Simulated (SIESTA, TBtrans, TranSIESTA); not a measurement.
# Green-function transport: 7 atomic layers of ZnS(001), S-terminated, between Pt(100) leads (relaxed at zero bias, lead layers held)

A study of how the conductance of 7 atomic layers of ZnS(001), S-terminated, between Pt(100) leads (relaxed at zero bias, lead layers held) changes with the level of theory. The current runs along the third cell vector; the first and last atoms are layers of the leads.

Calculated with SIESTA 5.4.2, TranSIESTA 5.4.2 and TBtrans 5.4.2; PBE, numerical atomic orbitals (DZP), PseudoDojo norm-conserving files converted to PSML; other levels are named step by step, in the first sound run; inputs show where later runs differ.

## (1) Set-up

The cell holds 33 atoms: 26 Pt, 4 S and 3 Zn. Its edges and angles: a = 3.970 Å, b = 3.970 Å, c = 34.780 Å, α = 90.0°, β = 90.0°, γ = 90.0°. Regions: left electrode layer, 8 atoms (8 Pt); scattering region, 17 atoms (10 Pt, 4 S and 3 Zn); right electrode layer, 8 atoms (8 Pt). The structure's axis is c.

## (2) Relaxing the channel

The cell was put together by a script, and a conductance hangs on how the channel binds, so the channel relaxes first, in a cell of fixed length. The input lists the atoms that are held; the electrode layers are among them, since they must match the electrode run.

Input file RELAX.fdf:

```
SystemLabel RELAX
NumberOfAtoms 33
NumberOfSpecies 3
%block ChemicalSpeciesLabel
  1 78 Pt
  2 16 S
  3 30 Zn
%endblock ChemicalSpeciesLabel
LatticeConstant 1.0 Ang
%block LatticeVectors
  3.970000 0.000000 0.000000
  0.000000 3.970000 0.000000
  0.000000 0.000000 34.779599
%endblock LatticeVectors
AtomicCoordinatesFormat Ang
%block AtomicCoordinatesAndAtomicSpecies
  0.000000 0.000000 0.992500 1
  1.985000 1.985000 0.992500 1
  1.985000 0.000000 2.977500 1
  0.000000 1.985000 2.977500 1
  0.000000 0.000000 4.962500 1
  1.985000 1.985000 4.962500 1
  1.985000 0.000000 6.947500 1
  0.000000 1.985000 6.947500 1
  0.000000 0.000000 8.932500 1
  1.985000 1.985000 8.932500 1
  1.985000 0.000000 10.917500 1
  0.000000 1.985000 10.917500 1
  0.000000 0.000000 12.420788 2
  1.985000 0.000000 13.746292 3
  1.985000 1.985000 15.071796 2
  0.000000 1.985000 16.397299 3
  0.000000 0.000000 17.722803 2
  1.985000 0.000000 19.048307 3
  1.985000 1.985000 20.373810 2
  1.985000 0.000000 21.877099 1
  0.000000 1.985000 21.877099 1
  0.000000 0.000000 23.862099 1
  1.985000 1.985000 23.862099 1
  1.985000 0.000000 25.847099 1
  0.000000 1.985000 25.847099 1
  0.000000 0.000000 27.832099 1
  1.985000 1.985000 27.832099 1
  1.985000 0.000000 29.817099 1
  0.000000 1.985000 29.817099 1
  0.000000 0.000000 31.802099 1
  1.985000 1.985000 31.802099 1
  1.985000 0.000000 33.787099 1
  0.000000 1.985000 33.787099 1
%endblock AtomicCoordinatesAndAtomicSpecies
XC.Functional GGA
XC.Authors PBE
PAO.BasisSize DZP
PAO.EnergyShift 0.01 Ry
PAO.SplitNorm 0.15
Mesh.Cutoff 250 Ry
ElectronicTemperature 800 K
Spin non-polarized
MaxSCFIterations 70
SCF.MustConverge true
SCF.DM.Tolerance 0.001
SCF.H.Tolerance 0.01 eV
SCF.Mixer.Method Pulay
SCF.Mixer.Weight 0.05
SCF.Mixer.History 10
WriteMullikenPop 1
%block kgrid.MonkhorstPack
  5 0 0 0.0
  0 5 0 0.0
  0 0 1 0.0
%endblock kgrid.MonkhorstPack
Diag.ParallelOverK true
MD.TypeOfRun Broyden
MD.Steps 16
MD.MaxForceTol 0.08 eV/Ang
MD.MaxDispl 0.15 Ang
Geometry.Must.Converge false
WriteForces true
WriteMDXmol true
%block Geometry.Constraints
  atom [1 -- 8]
  atom [26 -- 33]
%endblock Geometry.Constraints
```

Launch:

```sh
> OMP_NUM_THREADS=1 mpirun -n 4 siesta RELAX.fdf > relax.out
```

The log of the run:

```text
[set-up: chosen lines alone; mixer, timer, moment and ruler lines and repeats of a warning are left out throughout]
                           *  WELCOME TO SIESTA  *
reinit: Reading from file RELAX.fdf
reinit: System Label: RELAX
Semicore shell(s) with  8 electrons included in the valence for Pt
Semicore shell(s) with  8 electrons included in the valence for Zn
%block PAO.Basis                 # Define Basis set
# WARNING: This information might be incomplete!
Pt                    5                    # Species label, number of l-shells
 n=5   0   1                         # n, l, Nzeta
   2.496
   1.000
 n=6   0   2                         # n, l, Nzeta
   6.393      4.658
   1.000      1.000
 n=5   1   1                         # n, l, Nzeta
   2.949
   1.000
 n=6   1   1                         # n, l, Nzeta
   6.393
   1.000
 n=5   2   2                         # n, l, Nzeta
   4.859      3.270
   1.000      1.000
S                     2                    # Species label, number of l-shells
 n=3   0   2                         # n, l, Nzeta
   4.449      3.085
   1.000      1.000
 n=3   1   2 P   1                   # n, l, Nzeta, Polarization, NzetaPol
   5.501      3.851
   1.000      1.000
Zn                    5                    # Species label, number of l-shells
 n=3   0   1                         # n, l, Nzeta
   2.063
   1.000
 n=4   0   2                         # n, l, Nzeta
   5.524      3.917
   1.000      1.000
 n=3   1   1                         # n, l, Nzeta
   2.281
   1.000
 n=4   1   1                         # n, l, Nzeta
   5.524
   1.000
 n=3   2   2                         # n, l, Nzeta
   3.525      2.132
   1.000      1.000
%endblock PAO.Basis
siesta: System type = bulk
initatomlists: Number of atoms, orbitals, and projectors:     33   603   958
redata: Spin configuration                          = none
redata: Mesh Cutoff                                 =   250.0000 Ry
redata: Max. number of SCF Iter                     =       70
Total number of electrons:   552.000000
siesta: k-grid: Number of k-points = 13
  [ 1 -- 8 ]
  [ 26 -- 33 ]
                        Begin Broyden opt. move =      0
Attempting to read DM from file... Failed...
InitMesh: MESH = 40 x 40 x 360 = 576000
InitMesh: Mesh cutoff (required, used) =   250.000   280.570 Ry
[...]
iscf     Eharris(eV)        E_KS(eV)     FreeEng(eV)     dDmax    Ef(eV) dHmax(eV)
   scf:    1  -110154.738500  -110462.637499  -110463.453505  1.112121  0.406908 43.853219
   scf:    2   -99731.691364  -107121.725277  -107122.209976  0.683644  0.048130373.881311
   scf:    3  -110596.718022  -110539.130881  -110539.926462  0.526596  0.021330 29.560304
   scf:    4  -110466.971909  -110529.604562  -110530.394679  0.180337 -0.123261 32.068780
   scf:    5  -110314.982975  -110521.827672  -110522.596675  0.343006 -0.895149 64.658715
   scf:    6  -110485.249537  -110530.330301  -110531.105292  0.067134 -0.963129 61.514591
   scf:    7  -110623.263976  -110604.321220  -110605.120796  0.120554 -1.190157 16.515057
   scf:    8  -110604.767578  -110606.762670  -110607.564341  0.129508 -1.541286 23.197235
   scf:    9  -110606.325384  -110607.774833  -110608.580583  0.047414 -1.607455 24.811461
   scf:   10  -110620.219188  -110615.394059  -110616.211268  0.080243 -1.734191 20.448230
   scf:   11  -110582.963883  -110615.722903  -110616.532019  0.070832 -1.792845 20.358888
   scf:   12  -110627.276929  -110623.269720  -110624.086869  0.024893 -1.823820  7.205326
[... 122 or more further cycles, with the geometry moves between them ...]
   scf:    3  -122053.417994  -110495.164024  -110495.942320 44.880357 -2.032537 74.408707
   scf:    4  -110570.461404  -110565.614285  -110566.410267  0.054538 -2.024995 54.147787
   scf:    5  -110632.455892  -110616.913663  -110617.720961  0.065640 -2.024552 18.821358
   scf:    6  -110626.573962  -110622.909159  -110623.714814  0.021456 -2.025003  8.815940
   scf:    7  -110624.245540  -110623.638356  -110624.443644  0.004510 -2.024271  7.120121
   scf:    8  -110624.775995  -110624.273789  -110625.078767  0.005151 -2.021898  4.527759
   scf:    9  -110624.585673  -110624.437909  -110625.242773  0.001557 -2.020052  3.746872
   scf:   10  -110624.532375  -110624.486072  -110625.290900  0.000545 -2.019419  3.459481
   scf:   11  -110624.704725  -110624.602912  -110625.407616  0.001506 -2.017425  2.662577
   scf:   12  -110624.776877  -110624.774502  -110625.578685  0.004988 -2.010413  0.025373
   scf:   13  -110624.774529  -110624.774534  -110625.578698  0.000137 -2.010237  0.023889
   scf:   14  -110624.774613  -110624.774580  -110625.578716  0.000110 -2.010203  0.005990
SCF Convergence by DM+H criterion
max |DM_out - DM_in|         :     0.0001102242
max |H_out - H_in|      (eV) :     0.0059897414
SCF cycle converged after 14 iterations
[...]
siesta: E_KS(eV) =          -110624.7746
[...]
Max    0.063208    constrained
[...]
outcoor: Relaxed atomic coordinates (Ang):
[...]
siesta: Final energy (eV):
siesta:  Band Struct. =  -17999.420324
siesta:       Kinetic =   34341.058876
siesta:       Hartree =   76422.500116
siesta:         Edftu =       0.000000
siesta:       Eso     =       0.000000
siesta:    Ext. field =       0.000000
siesta:         Exch. =  -17841.223799
siesta:         Corr. =   -1147.134686
siesta:     Bulk bias =       0.000000
siesta:   Exch.-corr. =  -18988.358485
siesta:  Ion-electron = -190734.943755
siesta:       Ion-ion =  -11665.031332
siesta:       Ekinion =       0.000000
siesta: D3 dispersion =       0.000000
siesta:         Total = -110624.774580
siesta:         Fermi =      -2.010203
[...]
WARNING: BASIS_ENTHALPY and BASIS_HARRIS_ENTHALPY files are deprecated. They will be removed in future releases.
[...]
Job completed
Job completed
```

Run time: 13 min. Hardware: 4 MPI ranks of Arm Neoverse V1, shared host; peak memory 1.2 GiB.

Step by step:

```csv
step,energy less that of the first step (eV)
1,0.0000
2,-0.0592
3,-0.1645
4,-0.1956
5,-0.2155
6,-0.2236
7,-0.2342
```

The atoms that moved most (Å):

```
atom     dx     dy      dz  length
Pt12  0.000  0.000   0.163   0.163
Pt21  0.000  0.000  -0.158   0.158
Pt20  0.000  0.000   0.106   0.106
Pt11  0.000  0.000  -0.094   0.094
Pt22  0.000  0.000   0.072   0.072
 S13  0.000  0.000   0.068   0.068
 S19  0.000  0.000  -0.062   0.062
Pt10  0.000  0.000  -0.056   0.056
```

Final coordinates:

```xyz
33
Lattice="3.9700 0.0000 0.0000 0.0000 3.9700 0.0000 0.0000 0.0000 34.7796" Properties=species:S:1:pos:R:3 pbc="T T T"
Pt    0.0000    0.0000    0.9925
Pt    1.9850    1.9850    0.9925
Pt    1.9850    0.0000    2.9775
Pt    0.0000    1.9850    2.9775
Pt    0.0000    0.0000    4.9625
Pt    1.9850    1.9850    4.9625
Pt    1.9850    0.0000    6.9475
Pt    0.0000    1.9850    6.9475
Pt    0.0000    0.0000    8.9590
Pt    1.9850    1.9850    8.8769
Pt    1.9850    0.0000   10.8232
Pt    0.0000    1.9850   11.0801
S     0.0000    0.0000   12.4883
Zn    1.9850    0.0000   13.7878
S     1.9850    1.9850   15.0900
Zn    0.0000    1.9850   16.3973
S     0.0000    0.0000   17.7049
Zn    1.9850    0.0000   19.0121
S     1.9850    1.9850   20.3122
Pt    1.9850    0.0000   21.9832
Pt    0.0000    1.9850   21.7195
Pt    0.0000    0.0000   23.9341
Pt    1.9850    1.9850   23.8493
Pt    1.9850    0.0000   25.8509
Pt    0.0000    1.9850   25.8748
Pt    0.0000    0.0000   27.8321
Pt    1.9850    1.9850   27.8321
Pt    1.9850    0.0000   29.8171
Pt    0.0000    1.9850   29.8171
Pt    0.0000    0.0000   31.8021
Pt    1.9850    1.9850   31.8021
Pt    1.9850    0.0000   33.7871
Pt    0.0000    1.9850   33.7871
```

Numbers from this step:

| Quantity | Value |
| --- | --- |
| free energy | -110625.5787 eV |
| Fermi energy | -2.010 eV |
| orbitals | 603 |
| largest force component on a free atom | 0.06321 eV/Å |
| geometry steps | 8 |

The path lists 7 of the run's 8 geometries; the energy of the last one is missing from the table. From the first geometry to the last the energy changes by -0.235 eV.

## (3) Bulk run of the lead

This step: PBE, numerical atomic orbitals (DZP), PseudoDojo norm-conserving files converted to PSML; periodic bulk run (SIESTA 5.4.2).

System of this step: principal layer of the lead. The structure is cubic, space group Fm-3m (No. 225). Conventional cell: a = 3.970 Å, b = 3.970 Å, c = 3.970 Å, α = 90.00°, β = 90.00°, γ = 90.00°. Nearest to Pt lie 12 Pt at 2.81 Å.

The half-infinite leads enter through self-energies, which come from the Hamiltonian of one bulk principal layer. This run also gives the lead's Fermi level, to which the junction is matched.

Input file ELEC.fdf:

```
SystemLabel ELEC
NumberOfAtoms 8
NumberOfSpecies 3
%block ChemicalSpeciesLabel
  1 78 Pt
  2 16 S
  3 30 Zn
%endblock ChemicalSpeciesLabel
LatticeConstant 1.0 Ang
%block LatticeVectors
  3.970000 0.000000 0.000000
  0.000000 3.970000 0.000000
  0.000000 0.000000 7.940000
%endblock LatticeVectors
AtomicCoordinatesFormat Ang
%block AtomicCoordinatesAndAtomicSpecies
  0.000000 0.000000 0.992500 1
  1.985000 1.985000 0.992500 1
  1.985000 0.000000 2.977500 1
  0.000000 1.985000 2.977500 1
  0.000000 0.000000 4.962500 1
  1.985000 1.985000 4.962500 1
  1.985000 0.000000 6.947500 1
  0.000000 1.985000 6.947500 1
%endblock AtomicCoordinatesAndAtomicSpecies
XC.Functional GGA
XC.Authors PBE
PAO.BasisSize DZP
PAO.EnergyShift 0.01 Ry
PAO.SplitNorm 0.15
Mesh.Cutoff 300 Ry
ElectronicTemperature 300 K
Spin non-polarized
MaxSCFIterations 200
SCF.MustConverge true
SCF.DM.Tolerance 0.0001
SCF.H.Tolerance 0.001 eV
SCF.Mixer.Method Pulay
SCF.Mixer.Weight 0.05
SCF.Mixer.History 10
WriteMullikenPop 1
%block kgrid.MonkhorstPack
  8 0 0 0.0
  0 8 0 0.0
  0 0 12 0.0
%endblock kgrid.MonkhorstPack
Diag.ParallelOverK true
TS.HS.Save true
TS.DE.Save true
```

Launch:

```sh
> OMP_NUM_THREADS=1 mpirun -n 4 siesta ELEC.fdf > dzp.lead.out
```

The log of the run:

```text
[set-up: chosen lines alone; mixer, timer, moment and ruler lines and repeats of a warning are left out throughout]
                           *  WELCOME TO SIESTA  *
reinit: Reading from file ELEC.fdf
reinit: System Label: ELEC
Semicore shell(s) with  8 electrons included in the valence for Pt
Semicore shell(s) with  8 electrons included in the valence for Zn
%block PAO.Basis                 # Define Basis set
# WARNING: This information might be incomplete!
Pt                    5                    # Species label, number of l-shells
 n=5   0   1                         # n, l, Nzeta
   2.496
   1.000
 n=6   0   2                         # n, l, Nzeta
   6.393      4.658
   1.000      1.000
 n=5   1   1                         # n, l, Nzeta
   2.949
   1.000
 n=6   1   1                         # n, l, Nzeta
   6.393
   1.000
 n=5   2   2                         # n, l, Nzeta
   4.859      3.270
   1.000      1.000
S                     2                    # Species label, number of l-shells
 n=3   0   2                         # n, l, Nzeta
   4.449      3.085
   1.000      1.000
 n=3   1   2 P   1                   # n, l, Nzeta, Polarization, NzetaPol
   5.501      3.851
   1.000      1.000
Zn                    5                    # Species label, number of l-shells
 n=3   0   1                         # n, l, Nzeta
   2.063
   1.000
 n=4   0   2                         # n, l, Nzeta
   5.524      3.917
   1.000      1.000
 n=3   1   1                         # n, l, Nzeta
   2.281
   1.000
 n=4   1   1                         # n, l, Nzeta
   5.524
   1.000
 n=3   2   2                         # n, l, Nzeta
   3.525      2.132
   1.000      1.000
%endblock PAO.Basis
siesta: System type = bulk
initatomlists: Number of atoms, orbitals, and projectors:      8   152   256
redata: Spin configuration                          = none
redata: Mesh Cutoff                                 =   300.0000 Ry
redata: Max. number of SCF Iter                     =      200
Total number of electrons:   144.000000
siesta: k-grid: Number of k-points = 424
Attempting to read DM from file... Failed...
InitMesh: MESH = 48 x 48 x 90 = 207360
InitMesh: Mesh cutoff (required, used) =   300.000   355.096 Ry
[...]
iscf     Eharris(eV)        E_KS(eV)     FreeEng(eV)     dDmax    Ef(eV) dHmax(eV)
   scf:    1   -28371.127373   -28402.120645   -28402.149347  1.024533  0.466691  9.488851
   scf:    2   -28409.007988   -28405.614736   -28405.644278  0.077536  0.211273  8.510720
   scf:    3   -28426.274392   -28419.865586   -28419.902505  0.588561 -2.044163  0.101860
   scf:    4   -28419.871325   -28419.872344   -28419.909075  0.014690 -1.982768  0.155258
   scf:    5   -28419.874592   -28419.873744   -28419.911260  0.011533 -2.054573  0.011317
   scf:    6   -28419.873745   -28419.873745   -28419.911264  0.000118 -2.055221  0.009503
   scf:    7   -28419.873738   -28419.873744   -28419.911273  0.000676 -2.060501  0.000355
mix: Pulay -- inversion failed, > SVD [rank/size] 3 / 6
   scf:    8   -28419.873744   -28419.873744   -28419.911273  0.000019 -2.060435  0.000077
SCF Convergence by DM+H criterion
max |DM_out - DM_in|         :     0.0000192685
max |H_out - H_in|      (eV) :     0.0000774602
SCF cycle converged after 8 iterations
[...]
siesta: E_KS(eV) =           -28419.8737
[...]
Max    0.005025    constrained
[...]
siesta: Final energy (eV):
siesta:  Band Struct. =   -4672.665857
siesta:       Kinetic =    8100.713363
siesta:       Hartree =    4254.473955
siesta:         Edftu =       0.000000
siesta:       Eso     =       0.000000
siesta:    Ext. field =       0.000000
siesta:         Exch. =   -4855.865259
siesta:         Corr. =    -313.940213
siesta:     Bulk bias =       0.000000
siesta:   Exch.-corr. =   -5169.805471
siesta:  Ion-electron =  -17576.542011
siesta:       Ion-ion =  -18028.713579
siesta:       Ekinion =       0.000000
siesta: D3 dispersion =       0.000000
siesta:         Total =  -28419.873744
siesta:         Fermi =      -2.060435
[...]
WARNING: BASIS_ENTHALPY and BASIS_HARRIS_ENTHALPY files are deprecated. They will be removed in future releases.
[...]
Mulliken Atomic Populations:
Atom #   charge [q] valence [e]  Species
     1     0.000000   18.000000  Pt
     2    -0.000000   18.000000  Pt
     3     0.000000   18.000000  Pt
     4    -0.000000   18.000000  Pt
     5     0.000000   18.000000  Pt
     6    -0.000000   18.000000  Pt
     7     0.000000   18.000000  Pt
     8    -0.000000   18.000000  Pt
--------------------
 Total     0.000000
[...]
Job completed
Job completed
```

Wall time 27 s (4 MPI ranks); peak memory 0.83 GiB.

This step gave:

```yaml
free_energy: -28419.9113 eV
fermi_energy: -2.060 eV
orbitals: 152
largest_coupling_past_the_next_principal_layer: 0 eV
```

SIESTA lists orbital radii in bohr. The longest on the lead's atoms, 6.39 bohr, is 3.38 Å, so two such orbitals overlap up to 6.77 Å; the nearest atoms of layers two apart are 10.12 Å apart. The projectors of the pseudopotentials let the Hamiltonian reach a little farther than the overlap.

A principal layer may touch only the next one. The stored Hamiltonian has no element past the next layer.

(Continued in part 2 of 4.)

[Logs are printed without paths, hosts, clocks, repeated set-up lines and the standing remarks that a program may print on its own settings, such as how far it seeks lower states.]

[Hosts, paths, dates, database ids (printed as entryN), source tags and the programs' standing remarks are cut or masked in the printed files.]

[The hand estimate by Mott's formula is printed only where it lies within 25 % of the full integral.]
